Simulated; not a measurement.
# WSSe/WSSe (bilayer of trigonal-prismatic sheets): band edges against the vacuum level

Wanted: ionisation potential and electron affinity of WSSe/WSSe (bilayer of trigonal-prismatic sheets) from density functionals and G0W0.

Main program and level: unnamed code; density functionals and G0W0, plane waves, PAW, Coulomb interaction cut off across the vacuum.

## (1) The starting structure

The cell holds 6 atoms: 2 W, 2 S and 2 Se. Its edges and angles: a = 3.221 Å, b = 3.221 Å, c = 42.000 Å, α = 90.0°, β = 90.0°, γ = 120.0°. Regions: layer 1 (WSSe), 3 atoms (1 W, 1 S and 1 Se); layer 2 (WSSe), 3 atoms (1 W, 1 S and 1 Se). Vacuum lies along c.

The structure was relaxed with PBE-D3(BJ). In the band run's own cell and settings the largest force is 0.13 eV/Å. The runs that relaxed it are not among those shown. Spin-orbit coupling is left out unless a step names it. The Coulomb interaction is cut off across the vacuum.

## (2) PBE, 9×9×1 mesh

The cheap functional maps the bands first; the places of the edges decide which points the dearer methods must see.

This step: DFT, PBE, plane waves, PAW; PAW set soft_1.

input.yaml reads:

```yaml
crystal:
  lattice:
    - [3.2206150645, 0.0, 0.0]
    - [-1.6103075322, 2.7891344616, 0.0]
    - [0.0, 0.0, 42.0]
  atoms:
    - { symbol: W, position: [0.3333333333, 0.6666666667, 0.4291221731] }
    - { symbol: S, position: [0.6666666667, 0.3333333333, 0.465782049] }
    - { symbol: Se, position: [0.6666666667, 0.3333333333, 0.3882257129] }
    - { symbol: W, position: [0.0, 0.0, 0.5708609256] }
    - { symbol: S, position: [0.3333333333, 0.6666666667, 0.534226794] }
    - { symbol: Se, position: [0.3333333333, 0.6666666667, 0.6117742871] }
  periodic: [true, true, false]
kpoints:
  mp_grid: { grid: [9, 9, 1] }
  band_path:
    path:
      - [0, 0, 0]
      - [0.5, 0, 0]
      - [0.3333333333333, 0.3333333333333, 0]
      - [0, 0, 0]
    npoints: 10
hamiltonian:
  xc: pbe
  pseudopotentials: { kind: paw, paw: { folder: soft_1 } }
scf:
  occupations: { method: fermi_dirac, width: 0.02 }
  n_extra_bands: 6
output:
  eigenvalues: true
  forces: true
  stress: true
  write_density: true
  write_potential: true
  elf: true
  volumetric_format: npy
```

Command:

```console
dft run input.yaml --threads 4 --pin off --max-ram 17510MiB --backend cpu --events-out ev --progress --plain --runs-dir out
```

Numbers of over 12 decimals in the logs are rounded to 6 here.

What it wrote:

```text
scf.n_extra_bands = 6 over 36 filled bands (N_el = 72.0): the run solves 42 bands
Engine: dft, aarch64-unknown-linux-gnu
Pseudopotentials: kind: paw
Pseudopotential: W, paw, valence charge 14, recommended cutoff 420 eV (normal), soft_1/W.paw
Pseudopotential: S, paw, valence charge 6, recommended cutoff 420 eV (normal), soft_1/S.paw
Pseudopotential: Se, paw, valence charge 16, recommended cutoff 420 eV (normal), soft_1/Se.paw
Functional definition: PBE
  parameter kappa = 0.804
  parameter beta = 0.066725
  exchange = pbe_x(kappa = kappa, mu = beta*pi^2/3)
  correlation = pbe_c(beta = beta)
Crystal: 6 atoms, lattice volume = 377.275 Å³
Basis set: ecut = 420 eV, 7485 PW (Γ), exchange–correlation on 48×48×576 points (8 copies of the dense FFT grid, shifted against one another)
Bands: 42, of which v1, the nominal top of the filled ones, is band 36 counted from 1 (35 counted from 0)
Symmetry: 6 space group operations
Space group: P3m1 (ITA 156), of the structure as read, at distance tolerance 7.2e-5 Å
k-points: 12 of 81 (time reversal used)
Non-local potential: W, projectors of the file, l = 0: 3, l = 1: 2, l = 2: 2, l = 3: 1
Non-local potential: S, projectors of the file, l = 0: 2, l = 1: 2, l = 2: 1
Non-local potential: Se, projectors of the file, l = 0: 2, l = 1: 2, l = 2: 3, l = 3: 1
PAW form: soft (Blöchl's): semilocal exchange-correlation on the pseudo side does not see the compensation charge
PAW one-centre angular grid: W, 590 points (default); XC on 64 Gauss nodes
PAW one-centre angular grid: S, 110 points (default); XC on 64 Gauss nodes
PAW one-centre angular grid: Se, 590 points (default); XC on 64 Gauss nodes
Initial density: superposition of atomic densities (neutral atoms: chi_scale 0, normalization atom)
Initial wavefunctions: pseudopotential atomic-orbital guess
Functional: x = pbe(κ = 0.804, μ = 0.219515), c = pbe(β = 0.066725)
SCF iter   1: F=—  HF=-33518.884906 eV  |F-HF|=—  |Δ(HF+E_count)|=         —  Δρ=2.21e-2  dr2=3.00e0  ethr=3.10e-3  ⟨swp⟩=15.2  Hψ=3264  notcnv=0
preconditioner: auto → Resta (q_TF=auto, 2.070 Å⁻¹)  ε∞=2.9  [insulator: Δε(μ)=1.211 eV  Ē_g=8.426 eV  σ=0.020 eV  W_gap=1.00  n_scr=26 (ndim 8)  ℏωp=11.5 eV  f_vac=0.685  D(μ)=0.00/eV (n_scr^D=0)  ε∞_Penn≈2.9  vacuum switching on, ρ_ref=5.1e-3 e/Å³]
SCF iter   2: F=—  HF=-33518.323230 eV  |F-HF|=—  |Δ(HF+E_count)|=   5.62e-1  Δρ=1.11e-2  dr2=1.41e0  ethr=3.10e-3  ⟨swp⟩=4.2  Hψ=1014  notcnv=0  defer=16
SCF iter   3: F=—  HF=-33518.262745 eV  |F-HF|=—  |Δ(HF+E_count)|=   6.05e-2  Δρ=7.05e-3  dr2=1.21e0  ethr=1.96e-3  ⟨swp⟩=4.4  Hψ=968  notcnv=0  defer=21
SCF iter   4: F=—  HF=-33518.149280 eV  |F-HF|=—  |Δ(HF+E_count)|=   1.13e-1  Δρ=2.51e-3  dr2=2.74e-2  ethr=1.68e-3  ⟨swp⟩=3.2  Hψ=850  notcnv=0  defer=19
SCF iter   5: F=—  HF=-33518.159029 eV  |F-HF|=—  |Δ(HF+E_count)|=   9.75e-3  Δρ=1.79e-3  dr2=1.21e-2  ethr=3.81e-5  ⟨swp⟩=4.1  Hψ=1266  notcnv=0  defer=19
SCF iter   6: F=—  HF=-33518.156988 eV  |F-HF|=—  |Δ(HF+E_count)|=   2.04e-3  Δρ=4.82e-4  dr2=1.15e-3  ethr=1.67e-5  ⟨swp⟩=3.2  Hψ=961  notcnv=0  defer=19
SCF iter   7: F=—  HF=-33518.157166 eV  |F-HF|=—  |Δ(HF+E_count)|=   1.79e-4  Δρ=2.14e-4  dr2=5.02e-4  ethr=1.60e-6  ⟨swp⟩=3.4  Hψ=1056  notcnv=0  defer=19
SCF iter   8: F=—  HF=-33518.157161 eV  |F-HF|=—  |Δ(HF+E_count)|=   5.91e-6  Δρ=1.40e-4  dr2=1.29e-4  ethr=6.97e-7  ⟨swp⟩=2.9  Hψ=752  notcnv=0  defer=19
SCF iter   9: F=—  HF=-33518.157161 eV  |F-HF|=—  |Δ(HF+E_count)|=   9.01e-7  Δρ=7.31e-5  dr2=2.14e-5  ethr=1.79e-7  ⟨swp⟩=3.2  Hψ=1112  notcnv=0  defer=19
SCF iter  10: F=—  HF=-33518.157189 eV  |F-HF|=—  |Δ(HF+E_count)|=   2.77e-5  Δρ=2.73e-5  dr2=2.92e-6  ethr=2.97e-8  ⟨swp⟩=3.1  Hψ=1101  notcnv=0  defer=19
SCF iter  11: F=—  HF=-33518.157189 eV  |F-HF|=—  |Δ(HF+E_count)|=   2.53e-7  Δρ=9.50e-6  dr2=1.07e-6  ethr=4.05e-9  ⟨swp⟩=3.8  Hψ=1206  notcnv=0  defer=19
SCF iter  12: F=-33518.157189 eV  HF=-33518.157189 eV  |F-HF|=2.67e-8  |Δ(HF+E_count)|=   7.70e-8  Δρ=3.13e-6  dr2=4.68e-8  ethr=1.39e-10  ⟨swp⟩=27.2  Hψ=6020  notcnv=0
SCF 1 converged in 12 iterations: F = -33518.157189 eV  dr2 = 4.68e-8
[...]
NSCF: frozen V_eff on 31 k-points
WARN: The input density's exchange-correlation potential varies sharply where the density is thin. Do not read a vacuum level from v_tot or v_xc, or from such a field of the output density. On a cell that repeats whose density bears no net charge and no dipole along the vacuum's axis use v_es (v_loc + v_h of the components); under efield.dipole_correction with no amplitude use v_es + v_field, which holds any external [...]
SCF converged after 12 iterations
Free energy (F): -33518.157189 eV
Harris-Foulkes:  -33518.157189 eV  (|F-HF|=2.67e-8)
Internal energy: -33518.157189 eV  (E = F + TS)
E sigma→0 (E₀):  -33518.157189 eV
Fermi energy:    -3.868942 eV
--- Per-component energies (eV) ---
  E_band       = -2258.239427
  E_kinetic    = 1279.399800
  E_local      = -334162.573883  (includes V_loc(G=0)·N_el)
  E_nonlocal   = -690.133796
  E_hartree    = 166422.481453
  E_xc         = -884.950931
  E_vxc        = -811.116287  (∫ρ·V_xc dr)
  E_paw        = -22632.096136  (= ΣΔE_a)
  E_vpaw       = -718.746793  (= ΣTr[D̂ρ^β])
  E_aug_tail   = -0.000431  (compensation charges beyond the density's cutoff)
  E_ewald      = 157149.716735
  E_smearing   = -0.000000  (= −TS)
  E_closure    = -0.000000  (closes the sum)
  Σ components = -33518.157189   (vs F -33518.157189, Δ=0.00e0)
--- Forces (eV/Å), atoms counted from 1 ---
  atom   1  W      0.00000000     0.00000000    -0.08207980
  atom   2  S      0.00000000    -0.00000000    -0.02317824
  atom   3  Se    -0.00000000    -0.00000000    -0.12725743
  atom   4  W      0.00000000     0.00000000     0.08319370
  atom   5  S     -0.00000000    -0.00000000     0.02246517
  atom   6  Se     0.00000000    -0.00000000     0.12686444
  max |Σ_I F_I| component: 7.86e-6 eV/Å
--- 2D stress c σ (N/m, compression-positive) ---
        4.278510      -0.000000       0.000000
       -0.000000       4.278510       0.000000
        0.000000       0.000000       0.000000
  P = ½ c Tr σ = 4.2785 N/m
--- Band table (eV; the first three rows and the last of 12) ---
  k-point 0: bands = [... 32 lower, -6.2036, -6.2036, -5.4937, -4.3972, -2.1566, -2.1566, -2.0006, -2.0006, ... 2 higher]
  k-point 1: bands = [... 32 lower, -6.3781, -6.2624, -5.5086, -4.7461, -2.5093, -2.4092, -2.2272, -2.1800, ... 2 higher]
  k-point 2: bands = [... 32 lower, -6.6091, -6.5418, -5.8211, -5.5703, -3.1092, -2.8211, -2.5188, -2.3473, ... 2 higher]
  k-point 11: bands = [... 32 lower, -7.4866, -7.3248, -5.0783, -4.9809, -3.2631, -3.1771, -2.0624, -1.9859, ... 2 higher]
```

Elapsed: 15 s, on 4 threads of Arm Neoverse V1, shared host; peak memory 0.9 GiB.

The column dr2 measures how far the density is from self-consistency, as an energy; F and HF (Harris–Foulkes) agree once it is small.

Numbers from this step:

```
filled bands                    : 36
gap                             : 1.024 eV
valence top at                  : Γ
conduction bottom at            : k = (0.167, 0.167, 0.000)
least direct gap                : 1.718 eV
cell height                     : 42 Å
thickness between outer atoms   : 9.389 Å
ionisation potential (top face) : 4.443 eV
electron affinity (top face)    : 3.418 eV
```

The gap is indirect, with the least direct gap 0.69 eV higher.

The planar mean of the electrostatic potential energy by height above the sheet's middle:

```tsv
height above the sheet's middle (Å)	planar mean of the electrostatic potential energy (eV)
-11.5	-0.0454
-11.0	-0.0454
-10.5	-0.0454
-10.0	-0.0454
-9.5	-0.0455
-9.0	-0.0456
-8.5	-0.0462
-8.0	-0.0487
-7.5	-0.0590
-7.0	-0.102
-6.5	-0.301
-6.0	-1.18
-5.5	-5.24
-5.0	-8.64
-4.5	-9.04
-4.0	-10.5
-3.5	-15.3
-3.0	-19.2
-2.5	-16.0
-2.0	-12.2
-1.5	-13.4
-1.0	-9.81
-0.5	-2.11
0.0	-0.342
0.5	-2.05
1.0	-9.72
1.5	-13.3
2.0	-12.2
2.5	-15.9
3.0	-19.1
3.5	-15.2
4.0	-10.4
4.5	-8.95
5.0	-8.55
5.5	-5.15
6.0	-1.09
6.5	-0.210
7.0	-0.0113
7.5	0.0318
8.0	0.0421
8.5	0.0446
9.0	0.0452
9.5	0.0453
10.0	0.0454
10.5	0.0454
11.0	0.0454
11.5	0.0454
```

## (3) HSE06, 6×6×1 mesh

HSE06 mixes in a quarter of exact exchange at short range. Exchange couples all pairs of k points, which makes a full band path dear, so levels are read on the mesh and at chosen points.

This step: DFT, HSE06, plane waves, PAW; PAW set soft_1.

Edit input.yaml of step 2 so:

```diff
@@ -14,15 +14,15 @@
 kpoints:
-  mp_grid: { grid: [9, 9, 1] }
+  mp_grid: { grid: [6, 6, 1] }
   band_path:
     path:
-      - [0, 0, 0]
-      - [0.5, 0, 0]
-      - [0.3333333333333, 0.3333333333333, 0]
-      - [0, 0, 0]
-    npoints: 10
+      - [0.0, 0.0, 0.0]
+      - [0.5, 0.0, 0.0]
+      - [0.3333333333, 0.3333333333, 0.0]
+      - [0.1666666667, 0.1666666667, 0.0]
+    npoints: 1
 hamiltonian:
-  xc: pbe
+  xc: hse06
   pseudopotentials: { kind: paw, paw: { folder: soft_1 } }
 scf:
-  occupations: { method: fermi_dirac, width: 0.02 }
+  occupations: { method: fixed }
   n_extra_bands: 6
@@ -30,4 +30,2 @@
   eigenvalues: true
-  forces: true
-  stress: true
   write_density: true
```

What it wrote:

```text
[...]
davidson cushion auto → on  (no smearing: the cushion is to keep the highest requested band from converging to the state above it; pin scf.eigensolver.cushion to override)
Crystal: 6 atoms, lattice volume = 377.275 Å³
Basis set: ecut = 420 eV, 7485 PW (Γ)
Bands: 42, of which v1, the nominal top of the filled ones, is band 36 counted from 1 (35 counted from 0)
[... 1 set-up line left out ...]
[...]
k-points: 7 of 36 (time reversal used)
[...]
iter 1 solved again at ethr=3.82e-3 eV; its pass at ethr=1.00e-1 eV (dr2=2.75e0 eV) is discarded
[...]
SCF iter  10: F=-33518.151844 eV  HF=-33518.151920 eV  |F-HF|=7.58e-5  |Δ(HF+E_count)|=   1.34e-5  Δρ=7.58e-5  dr2=7.69e-5  ethr=3.21e-7  ⟨swp⟩=3.0  Hψ=715  notcnv=0
SCF 1 stopped early in 10 iterations: F = -33518.151844 eV  dr2 = 7.69e-5
[...]
hybrid SCF converged: 2 outer / 15 inner (+10 warm-up), last move |dexx| = 3.00e-6 eV, tail = 9.38e-8 eV
Stability not checked: this state was not tested for a lower state beside it, because the functional holds exact exchange (a hybrid, or Hartree-Fock), whose exchange loop this test does not read (fock_operator; see scf.lower_state_search)
Free energy (F): -33524.031467 eV
Frozen-core exchange: fock
[...]
Internal energy: -33524.031467 eV  (E = F + TS)
E sigma→0 (E₀):  -33524.031467 eV
Fermi energy:    -4.778957 eV
[...]
--- Band table (eV; the first three rows and the last of 7) ---
  k-point 0: bands = [... 32 lower, -6.7664, -6.7664, -5.9437, -4.7790, -1.8549, -1.8549, -1.6889, -1.6889, ... 2 higher]
  k-point 1: bands = [... 32 lower, -7.2037, -7.0070, -6.0916, -5.6004, -2.7011, -2.4760, -2.1186, -1.9525, ... 2 higher]
  k-point 2: bands = [... 32 lower, -6.9672, -6.8644, -6.8620, -6.6631, -2.6408, -2.3654, -2.3648, -2.2267, ... 2 higher]
  k-point 6: bands = [... 32 lower, -8.2758, -8.1129, -5.4666, -5.3696, -3.1595, -3.0754, -1.7353, -1.6563, ... 2 higher]
  the weakly bound empty levels are not read free of the cell's end (exact_exchange)
```

Wall time 2.3 min (4 threads); peak memory 5.9 GiB.

Numbers from this step:

```yaml
gap: 1.560 eV
valence_top_at: Γ
conduction_bottom_at: k = (0.167, 0.167, 0.000)
least_direct_gap: 2.210 eV
cell_height: 42 Å
thickness_between_outer_atoms: 9.389 Å
ionisation_potential_top_face: 4.824 eV
electron_affinity_top_face: 3.264 eV
exact_exchange_fraction: 0.25
```

The gap stands +0.54 eV against PBE.

## (4) G0W0@PBE, 260 bands, 6×6×1 mesh

G0W0 replaces the xc potential by the self-energy, built once from these orbitals. Only a window of levels is corrected, while the sums run over the empty bands that the input names. This step takes PAW set soft_1 files.

This step: G0W0 on PBE, plane waves, PAW; PAW set soft_1.

Edit input.yaml of step 3 so:

```diff
@@ -15,11 +15,4 @@
   mp_grid: { grid: [6, 6, 1] }
-  band_path:
-    path:
-      - [0.0, 0.0, 0.0]
-      - [0.5, 0.0, 0.0]
-      - [0.3333333333, 0.3333333333, 0.0]
-      - [0.1666666667, 0.1666666667, 0.0]
-    npoints: 1
 hamiltonian:
-  xc: hse06
+  xc: pbe
   pseudopotentials: { kind: paw, paw: { folder: soft_1 } }
@@ -27,8 +20,7 @@
   occupations: { method: fixed }
-  n_extra_bands: 6
-output:
-  eigenvalues: true
-  write_density: true
-  write_potential: true
-  elf: true
-  volumetric_format: npy
+gw:
+  n_empty_bands: 224
+  ecut_chi: 41
+  qp_bands: [v2, c2]
+  qp_kpoints: band_edges
+  screening: { model: contour_deformation }
```

What it wrote:

```text
[...]
Crystal: 6 atoms, lattice volume = 377.275 Å³
Basis set: ecut = 420 eV, 7485 PW (Γ)
Bands: 44, of which v1, the nominal top of the filled ones, is band 36 counted from 1 (35 counted from 0)
[... 1 set-up line left out ...]
[...]
k-points: 7 of 36 (time reversal used)
[...]
1    38     -2.7056   -13.2466    -3.3731   -17.3872  0.7539    -1.9209    -1.9381  root
[...]
6    35     -5.0769   -18.6267     0.9097   -17.9090  0.7487    -4.8856    -4.8850  root
     6    36     -4.9798   -18.6628     0.9100   -17.9511  0.7488    -4.7822    -4.7816  root
     6    37     -3.2629   -15.6391    -3.3107   -19.7969  0.7472    -2.3961    -2.4157  root
     6    38     -3.1773   -15.6251    -3.3050   -19.7789  0.7473    -2.3085    -2.3284  root
[key lines of the parts left out:]
SCF converged after 13 iterations
Free energy (F): -33518.154008 eV
Fermi energy:    -4.398256 eV
```

It took 1.9 min on 4 threads; peak memory 2.6 GiB.

This step gave:

```yaml
bands_summed: 260
plane_waves_in_the_screening_matrix: 229
g0w0_gap_on_the_mesh: 1.435 eV
k_of_the_valence_top: 0, 0, 0
k_of_the_conduction_bottom: 0.1667, 0.1667, 0
starting_gap_on_the_mesh: 1.026 eV
least_direct_g0w0_gap_on_the_computed_points: 2.366 eV
```

The gap on the mesh goes from 1.03 eV to 1.44 eV, a correction of +0.41 eV. Between the two edge states, bare exchange in place of the xc potential would open the gap by 4.68 eV, and correlation takes back 4.27 eV.

## (5) G0W0@PBE, 592 bands, 6×6×1 mesh

Another rung: the empty bands reach about as high as the screening cutoff, so the two stay in balance.

Edit input.yaml of step 4 so:

```diff
@@ -20,5 +20,6 @@
   occupations: { method: fixed }
+  convergence: { dr2_threshold: 1.0e-10 }
 gw:
-  n_empty_bands: 224
-  ecut_chi: 41
+  n_empty_bands: 556
+  ecut_chi: 75.0
   qp_bands: [v2, c2]
```

What it wrote:

```text
[...]
Crystal: 6 atoms, lattice volume = 377.275 Å³
Basis set: ecut = 420 eV, 7485 PW (Γ)
Bands: 44, of which v1, the nominal top of the filled ones, is band 36 counted from 1 (35 counted from 0)
[... 1 set-up line left out ...]
[...]
k-points: 7 of 36 (time reversal used)
[...]
1    38     -2.7054   -13.2466    -3.6669   -17.3872  0.7477    -2.2259    -2.2317  root
[...]
6    35     -5.0767   -18.6268     0.6012   -17.9090  0.7423    -5.1936    -5.1933  root
     6    36     -4.9797   -18.6628     0.5994   -17.9511  0.7423    -5.0922    -5.0920  root
     6    37     -3.2627   -15.6392    -3.6472   -19.7969  0.7395    -2.7462    -2.7522  root
     6    38     -3.1771   -15.6251    -3.6429   -19.7789  0.7396    -2.6603    -2.6662  root
[key lines of the parts left out:]
SCF converged after 17 iterations
Free energy (F): -33518.154008 eV
Fermi energy:    -4.398136 eV
```

Elapsed: 11 min, on 4 threads; peak memory 7 GiB; 43 min of CPU time.

Numbers from this step:

```
bands summed                                 : 592
plane waves in the screening matrix          : 539
G0W0 gap on the mesh                         : 1.498 eV
k of the valence top                         : 0, 0, 0
k of the conduction bottom                   : 0.1667, 0.1667, 0
starting gap on the mesh                     : 1.026 eV
least direct G0W0 gap on the computed points : 2.340 eV
```

Against the run with 6×6×1 mesh, 224 empty bands, screening to 41 eV, PAW set soft_1 files, the gap moves by +0.06 eV.

## (6) Edges on one scale

Energies in eV below the vacuum level of the top face. Times are wall times on 4 threads of Arm Neoverse V1, shared host, good to a factor of about two.

```tsv
level	mesh	ionisation potential	electron affinity	difference	time
PBE	9×9×1	4.44	3.42	1.02	15 s
HSE06	6×6×1	4.82	3.26	1.56	2.3 min
G0W0@PBE, 260 bands	6×6×1	4.17	2.74	1.44	1.9 min
G0W0@PBE, 592 bands	6×6×1	4.51	3.02	1.50	11 min
```

## (7) What came out

```yaml
pbe: IP 4.44 eV, EA 3.42 eV
hse06: IP 4.82 eV, EA 3.26 eV
g0w0_pbe_592_bands_short_of_the_band_limit: IP 4.51 eV, EA 3.02 eV
estimated_g0w0_limit: IP 4.78 eV, EA 3.23 eV
known_limits: not at the basis limit; coarse mesh for a sheet; no spin-orbit coupling
```

**Reading.** From 260 to 592 bands the ionisation potential grows by +0.34 eV while the gap changes by +0.06 eV. A line in one over the bands estimates limits of 4.78 eV and 3.23 eV. Against PBE, G0W0 at that limit moves the valence edge by −0.34 eV and the conduction edge by +0.18 eV. The sheet has a dipole: the vacuum levels of its two faces differ (by 0.09 eV in one of the runs), so the bottom face's values shift. Absolute G0W0 levels, the valence edge above all, usually converge more slowly with bands than the gap, and all values hold for this one mesh. The mesh in the plane is coarse for a sheet; gap and any exciton binding can still move on denser ones. The many-body steps are scalar-relativistic: spin-orbit coupling is not in them.

[Paths, hosts, dates, memory and timing lines, banners, echoed tables and standing remarks are left out of the program output.]

[Logs are printed without paths, hosts, clocks, repeated set-up lines and the standing remarks that a program may print on its own settings, such as how far it seeks lower states.]

[Runs of the session that timed out or met a known fault of the program may be left out.]

[Cells called generated may have been cut or substituted from an entry of the Crystallography Open Database or the Materials Project.]

[Hosts, paths, dates, database ids (printed as entryN), source tags and the programs' standing remarks are cut or masked in the printed files.]
